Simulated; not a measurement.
# Simulated STM of Co monolayer on Be(0001), started ferromagnetic

Aim: Tersoff-Hamann images and vacuum spectra of Co monolayer on Be(0001), started ferromagnetic.

Program: an electronic-structure code. Level of theory: plane-wave DFT, PBE, built-in PAW, in the first sound run; inputs show where later runs differ. Results are calculated unless marked as measured.

## Step 1: The starting structure

The cell holds 10 atoms: 8 Be and 2 Co. Its edges and angles: a = 4.580 Å, b = 2.290 Å, c = 24.177 Å, α = 90.0°, β = 90.0°, γ = 60.0°. Vacuum lies along c.

## Step 2: Relaxation

The structure is relaxed first, because levels and dipoles at a surface follow the positions of the outer atoms.

Contents of input.yaml:

```yaml
crystal:
  lattice:
    - [4.58, 0.0, 0.0]
    - [1.145, 1.9831981747, 0.0]
    - [0.0, 0.0, 24.17686]
  atoms:
    - { symbol: Be, position: [0.0, 0.0, 0.3515758457] }
    - { symbol: Be, position: [0.5, 0.0, 0.3515758457] }
    - { symbol: Be, position: [0.33333333, 0.66666667, 0.4257879228] }
    - { symbol: Be, position: [0.83333333, 0.66666667, 0.4257879228] }
    - { symbol: Be, position: [0.0, 0.0, 0.5] }
    - { symbol: Be, position: [0.5, 0.0, 0.5] }
    - { symbol: Be, position: [0.33333333, 0.66666667, 0.5742120772] }
    - { symbol: Be, position: [0.83333333, 0.66666667, 0.5742120772] }
    - { symbol: Co, position: [0.0, 0.0, 0.6484241543], spin: 3.0 }
    - { symbol: Co, position: [0.5, 0.0, 0.6484241543], spin: 3.0 }
magnetization:
  spin_polarized: true
kpoints:
  mp_grid: { grid: [7, 14, 1] }
hamiltonian:
  xc: pbe
scf:
  occupations: { method: fermi_dirac, width: 0.1 }
  convergence: { dr2_threshold: 1.0e-08 }
efield:
  axis: 3
  dipole_correction: true
  ramp_position: 0.97
  ramp_width: 0.06
relax:
  f_tol: 0.015
  max_steps: 90
  constraints: [{ sites: [0, 1, 2, 3] }]
output:
  write_potential: true
  write_density: true
  volumetric_format: npy
```

Run with:

```console
$ dft run input.yaml --threads 4 --pin off --max-ram 6144MiB --backend cpu --events-out ev --progress --plain --runs-dir out
```

Numbers of over 12 decimals in the logs are rounded to 6 here.

The log of the run:

```text
Engine: dft, aarch64-unknown-linux-gnu
Pseudopotentials: kind: paw
Pseudopotential: Be, paw, valence charge 2, recommended cutoff 420 eV (normal), Be.paw
Pseudopotential: Co, paw, valence charge 17, recommended cutoff 420 eV (normal), Co.paw
Functional definition: PBE
  parameter kappa = 0.804
  parameter beta = 0.066725
  exchange = pbe_x(kappa = kappa, mu = beta*pi^2/3)
  correlation = pbe_c(beta = beta)
Crystal: 10 atoms, lattice volume = 219.600 Å³
Basis set: ecut = 420 eV, 4315 PW (Γ), exchange–correlation on 64×32×324 points (8 copies of the dense FFT grid, shifted against one another)
Bands: 38, of which v1, the nominal top of the filled ones, is band 25 counted from 1 (24 counted from 0)
Symmetry: 4 space group operations
k-points: 32 of 98 (time reversal used)
Non-local potential: Be, projectors of the file, l = 0: 2, l = 1: 2, l = 2: 1
Non-local potential: Co, projectors of the file, l = 0: 3, l = 1: 2, l = 2: 3, l = 3: 1
PAW form: soft (Blöchl's): semilocal exchange-correlation on the pseudo side does not see the compensation charge
PAW one-centre angular grid: Be, 110 points (default); XC on 64 Gauss nodes
PAW one-centre angular grid: Co, 590 points (default); XC on 64 Gauss nodes
Initial density: superposition of atomic densities (neutral atoms: chi_scale 0, normalization atom)
Starting moments: Σ|m| = 6 μB on 2 of 10 sites
Initial wavefunctions: pseudopotential atomic-orbital guess
Functional: x = pbe(κ = 0.804, μ = 0.219515), c = pbe(β = 0.066725)
SCF iter   1: F=—  HF=-10992.201906 eV  |F-HF|=—  |Δ(HF+E_count)|=         —  Δρ=4.70e-2 (↑4.70e-2 ↓2.07e-2)  dr2=2.84e1  dr2_m=7.53e-1  M=4.634 μB ∫|m|=4.894 μB  β_m=1.00  ethr=3.10e-3  p=0.000 e·Å  D=3.64e-7 V/Å  ΔV_dip=-0.00 eV  dr2_dipole=4.56e0  V_vac-E_F(+/−)=8.45/8.45 eV  ⟨swp⟩=14.1  Hψ=19476  notcnv=0  defer=50
Mixer restart at iter 1: flushing history
efield: sawtooth ramp at fractional position 0.9700 (set: `efield.ramp_position`, or a place that a band, a saddle search or an elastic batch's reference lends), width 0.0600; the density the first Hamiltonian is built on has a dipole p = 0.000 e·Å; the dipole correction subtracts the counter field D = 3.64e-7 V/Å, which shifts the + side's vacuum level by -0.00 eV against the − side's; the planar-averaged density in the ramp window peaks in size at 1.3e-5 e/Å³
preconditioner: auto → LDOS  [metal: Δε(μ)=0.009 eV  Ē_g=8.131 eV  σ=0.100 eV  W_gap=0.02  n_scr=38 (ndim 8)  ℏωp=14.6 eV  f_vac=0.527  D(μ)=3.47/eV (n_scr^D=22)]
spin=Collinear: LDOS preconditioning applied to the charge; magnetization (m = ρ↑ − ρ↓) channel mixes plain (no charge-response kernel on spin).
SCF iter   2: F=—  HF=-10990.912135 eV  |F-HF|=—  |Δ(HF+E_count)|=    1.29e0  Δρ=1.99e-2 (↑1.99e-2 ↓1.17e-2)  dr2=1.21e1  dr2_m=6.21e-2  M=4.122 μB ∫|m|=4.668 μB  β_m=0.43  ethr=3.10e-3  p=-0.022 e·Å  D=-1.79e-2 V/Å  ΔV_dip=0.43 eV  dr2_dipole=2.47e0  V_vac-E_F(+/−)=7.75/7.32 eV  ⟨swp⟩=2.6  Hψ=4732  notcnv=1  defer=167
density mixer auto → msr1: a metal under ldos (density of states about μ 1.22 of a free-electron gas's, 38 screened modes)
SCF iter   3: F=—  HF=-10991.165470 eV  |F-HF|=—  |Δ(HF+E_count)|=   2.53e-1  Δρ=7.16e-3 (↑7.16e-3 ↓6.16e-3)  dr2=8.75e-1  dr2_m=5.71e-2  M=3.369 μB ∫|m|=4.217 μB  β_m=0.55  ethr=3.10e-3  p=-0.028 e·Å  D=-2.34e-2 V/Å  ΔV_dip=0.57 eV  dr2_dipole=2.46e-1  V_vac-E_F(+/−)=6.24/5.67 eV  ⟨swp⟩=3.4  Hψ=4179  notcnv=0  defer=172
SCF iter   4: F=—  HF=-10991.834316 eV  |F-HF|=—  |Δ(HF+E_count)|=   6.69e-1  Δρ=1.21e-2 (↑3.35e-3 ↓1.21e-2)  dr2=2.23e-1  dr2_m=1.14e-1  M=2.893 μB ∫|m|=3.635 μB  β_m=0.78  ethr=1.75e-3  p=-0.009 e·Å  D=-7.82e-3 V/Å  ΔV_dip=0.19 eV  dr2_dipole=2.38e-2  V_vac-E_F(+/−)=5.34/5.15 eV  ⟨swp⟩=2.7  Hψ=3699  notcnv=0  defer=206
SCF iter   5: F=—  HF=-10992.086600 eV  |F-HF|=—  |Δ(HF+E_count)|=         —  Δρ=2.17e-2 (↑2.17e-2 ↓1.48e-2)  dr2=2.65e-1  dr2_m=6.54e-1  M=2.317 μB ∫|m|=2.882 μB  β_m=0.78  ethr=4.47e-4  p=0.006 e·Å  D=4.65e-3 V/Å  ΔV_dip=-0.11 eV  dr2_dipole=8.20e-2  V_vac-E_F(+/−)=5.15/5.26 eV  ⟨swp⟩=3.1  Hψ=5115  notcnv=0  defer=208
SCF iter   6: F=—  HF=-10992.119254 eV  |F-HF|=—  |Δ(HF+E_count)|=   3.27e-2  Δρ=1.48e-2 (↑1.48e-2 ↓2.35e-3)  dr2=2.93e-1  dr2_m=1.16e-1  M=2.171 μB ∫|m|=2.616 μB  β_m=0.88  ethr=4.47e-4  p=-0.001 e·Å  D=-1.13e-3 V/Å  ΔV_dip=0.03 eV  dr2_dipole=6.20e-4  V_vac-E_F(+/−)=5.20/5.17 eV  ⟨swp⟩=2.2  Hψ=3696  notcnv=0  defer=211
SCF iter   7: F=—  HF=-10992.024898 eV  |F-HF|=—  |Δ(HF+E_count)|=   9.44e-2  Δρ=1.66e-3 (↑1.29e-3 ↓1.66e-3)  dr2=3.55e-3  dr2_m=4.10e-3  M=2.101 μB ∫|m|=2.458 μB  β_m=0.81  ethr=4.47e-4  p=0.005 e·Å  D=3.71e-3 V/Å  ΔV_dip=-0.09 eV  dr2_dipole=4.77e-4  V_vac-E_F(+/−)=5.11/5.20 eV  ⟨swp⟩=2.6  Hψ=4478  notcnv=0  defer=211
SCF iter   8: F=—  HF=-10992.024855 eV  |F-HF|=—  |Δ(HF+E_count)|=   4.30e-5  Δρ=5.38e-4 (↑1.81e-4 ↓5.38e-4)  dr2=1.72e-3  dr2_m=1.31e-4  M=2.115 μB ∫|m|=2.466 μB  β_m=0.77  ethr=7.11e-6  p=0.003 e·Å  D=2.37e-3 V/Å  ΔV_dip=-0.06 eV  dr2_dipole=1.39e-4  V_vac-E_F(+/−)=5.17/5.23 eV  ⟨swp⟩=3.4  Hψ=4980  notcnv=0  defer=203
SCF iter   9: F=—  HF=-10992.024804 eV  |F-HF|=—  |Δ(HF+E_count)|=   5.10e-5  Δρ=4.59e-4 (↑4.59e-4 ↓3.67e-4)  dr2=5.16e-4  dr2_m=3.29e-4  M=2.105 μB ∫|m|=2.452 μB  β_m=0.80  ethr=3.45e-6  p=0.006 e·Å  D=5.05e-3 V/Å  ΔV_dip=-0.12 eV  dr2_dipole=2.11e-4  V_vac-E_F(+/−)=5.12/5.24 eV  ⟨swp⟩=2.0  Hψ=3427  notcnv=0  defer=203
SCF iter  10: F=—  HF=-10992.024826 eV  |F-HF|=—  |Δ(HF+E_count)|=   2.19e-5  Δρ=1.54e-4 (↑1.54e-4 ↓1.40e-4)  dr2=4.27e-5  dr2_m=4.12e-5  M=2.103 μB ∫|m|=2.445 μB  β_m=0.82  ethr=1.03e-6  p=0.006 e·Å  D=4.77e-3 V/Å  ΔV_dip=-0.12 eV  dr2_dipole=1.37e-5  V_vac-E_F(+/−)=5.13/5.24 eV  ⟨swp⟩=1.8  Hψ=2961  notcnv=0  defer=203
SCF iter  11: F=—  HF=-10992.024833 eV  |F-HF|=—  |Δ(HF+E_count)|=   7.10e-6  Δρ=2.41e-5 (↑2.09e-5 ↓2.41e-5)  dr2=7.29e-7  dr2_m=9.23e-7  M=2.101 μB ∫|m|=2.440 μB  β_m=0.84  ethr=8.54e-8  p=0.006 e·Å  D=4.87e-3 V/Å  ΔV_dip=-0.12 eV  dr2_dipole=6.92e-8  V_vac-E_F(+/−)=5.13/5.24 eV  ⟨swp⟩=2.7  Hψ=4357  notcnv=0  defer=203
SCF iter  12: F=—  HF=-10992.024834 eV  |F-HF|=—  |Δ(HF+E_count)|=   9.26e-7  Δρ=6.92e-6 (↑6.79e-6 ↓6.92e-6)  dr2=2.82e-7  dr2_m=5.30e-8  M=2.101 μB ∫|m|=2.439 μB  β_m=0.92  ethr=1.46e-9  p=0.006 e·Å  D=4.87e-3 V/Å  ΔV_dip=-0.12 eV  dr2_dipole=7.41e-8  V_vac-E_F(+/−)=5.13/5.24 eV  ⟨swp⟩=2.7  Hψ=4622  notcnv=0  defer=203
[...]
SCF iter   2: F=—  HF=-10992.036018 eV  |F-HF|=—  |Δ(HF+E_count)|=   5.82e-5  Δρ=1.19e-4 (↑1.19e-4 ↓9.61e-5)  dr2=1.13e-4  dr2_m=9.54e-6  M=2.237 μB ∫|m|=2.588 μB  β_m=0.34  ethr=1.41e-6  p=0.005 e·Å  D=3.80e-3 V/Å  ΔV_dip=-0.09 eV  dr2_dipole=1.00e-5  V_vac-E_F(+/−)=5.14/5.23 eV  ⟨swp⟩=2.0  Hψ=3951  notcnv=0  defer=203
density mixer auto → msr1: a metal under ldos (density of states about μ 1.58 of a free-electron gas's, 38 screened modes)
SCF iter   3: F=—  HF=-10992.036012 eV  |F-HF|=—  |Δ(HF+E_count)|=   6.59e-6  Δρ=8.52e-5 (↑6.20e-5 ↓8.52e-5)  dr2=2.56e-5  dr2_m=7.72e-6  M=2.238 μB ∫|m|=2.590 μB  β_m=0.66  ethr=2.26e-7  p=0.005 e·Å  D=3.77e-3 V/Å  ΔV_dip=-0.09 eV  dr2_dipole=7.41e-6  V_vac-E_F(+/−)=5.14/5.23 eV  ⟨swp⟩=2.1  Hψ=3540  notcnv=0  defer=203
SCF iter   4: F=—  HF=-10992.036058 eV  |F-HF|=—  |Δ(HF+E_count)|=   4.62e-5  Δρ=9.93e-5 (↑9.93e-5 ↓4.79e-5)  dr2=2.17e-5  dr2_m=9.21e-6  M=2.239 μB ∫|m|=2.593 μB  β_m=0.67  ethr=5.12e-8  p=0.005 e·Å  D=3.90e-3 V/Å  ΔV_dip=-0.09 eV  dr2_dipole=1.78e-6  V_vac-E_F(+/−)=5.14/5.23 eV  ⟨swp⟩=2.3  Hψ=4168  notcnv=0  defer=203
SCF iter   5: F=—  HF=-10992.036054 eV  |F-HF|=—  |Δ(HF+E_count)|=   3.69e-6  Δρ=3.16e-5 (↑2.20e-5 ↓3.16e-5)  dr2=2.51e-7  dr2_m=1.41e-6  M=2.240 μB ∫|m|=2.594 μB  β_m=0.83  ethr=4.33e-8  p=0.005 e·Å  D=3.83e-3 V/Å  ΔV_dip=-0.09 eV  dr2_dipole=4.08e-9  V_vac-E_F(+/−)=5.14/5.23 eV  ⟨swp⟩=2.0  Hψ=3391  notcnv=0  defer=203
SCF iter   6: F=—  HF=-10992.036056 eV  |F-HF|=—  |Δ(HF+E_count)|=   1.53e-6  Δρ=2.23e-5 (↑2.23e-5 ↓5.08e-6)  dr2=7.32e-7  dr2_m=2.99e-7  M=2.241 μB ∫|m|=2.595 μB  β_m=0.83  ethr=5.01e-10  p=0.005 e·Å  D=3.81e-3 V/Å  ΔV_dip=-0.09 eV  dr2_dipole=1.02e-7  V_vac-E_F(+/−)=5.14/5.23 eV  ⟨swp⟩=3.0  Hψ=5142  notcnv=0  defer=203
SCF iter   7: F=—  HF=-10992.036056 eV  |F-HF|=—  |Δ(HF+E_count)|=   4.98e-8  Δρ=9.55e-6 (↑9.55e-6 ↓4.83e-6)  dr2=5.66e-7  dr2_m=2.53e-8  M=2.241 μB ∫|m|=2.596 μB  β_m=0.69  ethr=5.01e-10  p=0.005 e·Å  D=3.84e-3 V/Å  ΔV_dip=-0.09 eV  dr2_dipole=2.03e-7  V_vac-E_F(+/−)=5.14/5.23 eV  ⟨swp⟩=2.6  Hψ=4418  notcnv=0  defer=203
SCF iter   8: F=—  HF=-10992.036056 eV  |F-HF|=—  |Δ(HF+E_count)|=   7.33e-8  Δρ=2.57e-6 (↑2.57e-6 ↓1.36e-6)  dr2=1.64e-8  dr2_m=2.51e-9  M=2.241 μB ∫|m|=2.596 μB  β_m=0.70  ethr=5.01e-10  p=0.005 e·Å  D=3.83e-3 V/Å  ΔV_dip=-0.09 eV  dr2_dipole=2.05e-9  V_vac-E_F(+/−)=5.14/5.23 eV  ⟨swp⟩=2.1  Hψ=3359  notcnv=0  defer=203
SCF iter   9: F=—  HF=-10992.036056 eV  |F-HF|=—  |Δ(HF+E_count)|=   1.45e-9  Δρ=5.38e-7 (↑5.38e-7 ↓2.69e-7)  dr2=1.37e-9  dr2_m=1.67e-10  M=2.241 μB ∫|m|=2.596 μB  β_m=0.68  ethr=3.28e-11  p=0.005 e·Å  D=3.82e-3 V/Å  ΔV_dip=-0.09 eV  dr2_dipole=4.64e-10  V_vac-E_F(+/−)=5.14/5.23 eV  ⟨swp⟩=2.5  Hψ=4289  notcnv=0  defer=203
SCF iter  10: F=-10992.036056 eV  HF=-10992.036056 eV  |F-HF|=2.53e-9  |Δ(HF+E_count)|=   4.53e-9  Δρ=8.41e-7 (↑2.11e-7 ↓8.41e-7)  dr2=4.11e-9  dr2_m=2.85e-10  M=2.241 μB ∫|m|=2.596 μB  ethr=2.74e-12  p=0.005 e·Å  D=3.82e-3 V/Å  ΔV_dip=-0.09 eV  dr2_dipole=9.62e-10  V_vac-E_F(+/−)=5.14/5.23 eV  ⟨swp⟩=6.5  Hψ=13482  notcnv=0
SCF 4 converged in 10 iterations: F = -10992.036056 eV  dr2 = 4.11e-9
relax step   4: F+E_penalty+E_count = -10992.03605569 eV  Δ(F+E_penalty+E_count) = -1.991e-4 eV  max|allowed force component| = 1.500e-3 eV/Å  Δτ_max = 0.0045 Å  (10 SCF iters, accepted)
NSCF: frozen V_eff on 32 k-points
the band table was solved once a step of the walk had ended and its energy, with any forces and stress, was formed, with the checks that follow a solve (15606 applications of the Hamiltonian). They found nothing against the state; the energy, forces and stress were not computed again (output.eigenvalues in the input reference)
WARN: The output density's exchange-correlation potential varies sharply where the density is thin. Do not read a vacuum level from v_tot or v_xc, or from such a field of the output density. On a cell that repeats whose density bears no net charge and no dipole along the vacuum's axis use v_es (v_loc + v_h of the components); under efield.dipole_correction with no amplitude use v_es + v_field, which holds any externa [...]
SCF converged after 10 iterations
Magnetization: 2.2409 μB (26.1205 up, 23.8795 down)
Absolute magnetization: 2.5977 μB (∫|ρ↑−ρ↓|, with the PAW one-centre terms)
Spin contamination: 0.0953 ħ² per cell (⟨S²⟩ above its minimum at these occupations)
Per-site moments (μB) at R_I (Å): [(0.000159189, 0.919351), (0.000159189, 0.919351), (0.00140128, 0.919351), (0.00140128, 0.919351), (0.014906, 0.922709), (0.014906, 0.922709), (-0.00795465, 0.928053), (-0.00795465, 0.928053), (1.138995, 0.931457), (1.138995, 0.931457)]
Free energy (F): -10992.036056 eV
Harris-Foulkes:  -10992.036056 eV  (|F-HF|=2.53e-9)
Internal energy: -10991.886310 eV  (E = F + TS)
E sigma→0 (E₀):  -10991.961183 eV
Entropy (-TS):   -0.149745 eV (-14.975 meV/atom)
Fermi energy:    0.967478 eV
Dipole field:    D = 0.003782 V/Å  (p = 0.004589 e·Å, saw-weighted, corrected)
Work function:   Φ+ = 5.1406 eV   Φ− = 5.2320 eV
Levels:          The Fermi level and band energies are counted from a zero that moves with the ramp; work functions are not
--- Per-component energies (eV) ---
  E_band       = -1145.837379
  E_kinetic    = 1076.172378
  E_local      = -57556.645219  (includes V_loc(G=0)·N_el)
  E_nonlocal   = 945.731130
  E_hartree    = 27979.404412
  E_xc         = -474.435680
  E_vxc        = -574.426538  (∫ρ·V_xc dr)
  E_paw        = -3509.807609  (= ΣΔE_a)
  E_vpaw       = -995.042207  (= ΣTr[D̂ρ^β])
  E_aug_tail   = 0.000181  (compensation charges beyond the density's cutoff)
  E_efield     = 0.000009  (sawtooth field / dipole correction)
  E_vefield    = -0.417108  (∫n·V_field dr)
  E_ewald      = 20547.694089
  E_smearing   = -0.149745  (= −TS)
  E_closure    = -0.000000  (closes the sum)
  Σ components = -10992.036056   (vs F -10992.036056, Δ=0.00e0)
--- Forces (eV/Å), atoms counted from 1 ---
  atom   1  Be    -0.00000002     0.00000001    -0.09032381
  atom   2  Be    -0.00000002     0.00000001    -0.09032381
  atom   3  Be     0.00000001    -0.00000001     0.09175810
  atom   4  Be     0.00000001    -0.00000001     0.09175810
  atom   5  Be    -0.00000001     0.00000000    -0.00150010
  atom   6  Be    -0.00000001     0.00000000    -0.00150010
  atom   7  Be    -0.00000000     0.00000000     0.00069298
  atom   8  Be    -0.00000000     0.00000000     0.00069298
  atom   9  Co     0.00000003    -0.00000002    -0.00061844
  atom  10  Co     0.00000003    -0.00000002    -0.00061844
  max |Σ_I F_I| component: 1.75e-5 eV/Å
--- Band table (eV; the first three rows and the last of 64) ---
  k-point 0 ↑: bands = [... 21 lower, -1.0090, -0.3254, -0.3226, 0.2165, 0.2165, 0.2428, 1.2973, 2.0404, ... 9 higher]
  k-point 1 ↑: bands = [... 21 lower, -0.7356, -0.6520, -0.4340, 0.1743, 0.1893, 0.6215, 0.7373, 2.5399, ... 9 higher]
  k-point 2 ↑: bands = [... 21 lower, -0.9360, -0.7200, -0.5876, -0.0810, 0.1138, 0.7627, 1.3103, 3.0956, ... 9 higher]
  k-point 31 ↓: bands = [... 21 lower, -0.5372, 0.4665, 0.4665, 1.1185, 1.1185, 1.2811, 1.2811, 3.0972, ... 9 higher]
--- Relaxed structure (4 steps of the walk, 4 accepted, 0 SCFs on fresh bases) ---
  F+E_penalty+E_count = -10992.03605569 eV   max|allowed force component| = 1.500e-3 eV/Å
  atoms:
    - { symbol: Be, position: [0.0, 0.0, 0.351576] }
    - { symbol: Be, position: [0.5, 0, 0.351576] }
    - { symbol: Be, position: [0.33333333, 0.66666667, 0.425788] }
    - { symbol: Be, position: [0.83333333, 0.66666667, 0.425788] }
    - { symbol: Be, position: [-4.377017306576407e-9, 4.3770173065764075e-9, 0.500418] }
    - { symbol: Be, position: [0.500000, 4.377017306576408e-9, 0.500418] }
    - { symbol: Be, position: [0.333333, 0.666667, 0.575711] }
    - { symbol: Be, position: [0.833333, 0.666667, 0.575711] }
    - { symbol: Co, position: [-7.708292727303182e-9, 7.708292727303183e-9, 0.651426] }
    - { symbol: Co, position: [0.500000, 7.708292727303183e-9, 0.651426] }
```

Elapsed: 57 s, on 4 threads of Arm Neoverse V2, shared host; peak memory 0.79 GiB; 3.6 min of CPU time.

The steps of the relaxation:

| step | energy less that of the first step (eV) | largest force component (eV/Å) |
| --- | --- | --- |
| 1 | 0.0000 | 0.1958 |
| 2 | -0.0082 | 0.1170 |
| 3 | -0.0110 | 0.0360 |
| 4 | -0.0112 | 0.0015 |

The run keeps the 4 symmetry operations that it works with, so distortions that break them were not tested.

The atoms that moved most (Å):

| atom | dx | dy | dz | length |
| --- | --- | --- | --- | --- |
| Co10 | 0.000 | 0.000 | 0.073 | 0.073 |
| Co9 | 0.000 | 0.000 | 0.073 | 0.073 |
| Be7 | 0.000 | 0.000 | 0.036 | 0.036 |
| Be8 | 0.000 | 0.000 | 0.036 | 0.036 |
| Be5 | 0.000 | 0.000 | 0.010 | 0.010 |
| Be6 | 0.000 | 0.000 | 0.010 | 0.010 |

Final coordinates:

```cif
data_structure
_symmetry_space_group_name_H-M 'P 1'
_symmetry_Int_Tables_number 1
_cell_length_a 4.5800
_cell_length_b 2.2900
_cell_length_c 24.1769
_cell_angle_alpha 90.000
_cell_angle_beta 90.000
_cell_angle_gamma 60.000
_cell_volume 219.60
loop_
_atom_site_label
_atom_site_type_symbol
_atom_site_fract_x
_atom_site_fract_y
_atom_site_fract_z
_atom_site_occupancy
Be1 Be 0.00000 0.00000 0.35158 1
Be2 Be 0.50000 0.00000 0.35158 1
Be3 Be 0.33333 0.66667 0.42579 1
Be4 Be 0.83333 0.66667 0.42579 1
Be5 Be 0.00000 0.00000 0.50042 1
Be6 Be 0.50000 0.00000 0.50042 1
Be7 Be 0.33333 0.66667 0.57571 1
Be8 Be 0.83333 0.66667 0.57571 1
Co9 Co 0.00000 0.00000 0.65143 1
Co10 Co 0.50000 0.00000 0.65143 1
```

Numbers from this step:

- energy at zero smearing: -10991.9612 eV
- total moment: 2.241 μB
- work function, upper face: 5.141 eV
- work function, lower face: 5.232 eV
- dipole along the normal: 0.004589 e·Å
- step between the vacuum levels: -0.09139 eV

Site moment by atom:

| atom | site moment (μB) |
| --- | --- |
| Be1 | 0.00 |
| Be2 | 0.00 |
| Be3 | 0.00 |
| Be4 | 0.00 |
| Be5 | 0.01 |
| Be6 | 0.01 |
| Be7 | -0.01 |
| Be8 | -0.01 |
| Co9 | 1.14 |
| Co10 | 1.14 |

The relaxation took 4 steps and lowered the energy by 0.011 eV; the largest force on the free atoms ends at 0.0015 eV/Å.

The work function of the upper face is 5.14 eV.

[end of part 1 of 3]

[Logs are printed without paths, hosts, clocks, repeated set-up lines and the standing remarks that a program may print on its own settings, such as how far it seeks lower states.]

[Hosts, paths, dates, database ids (printed as entryN), source tags and the programs' standing remarks are cut or masked in the printed files.]
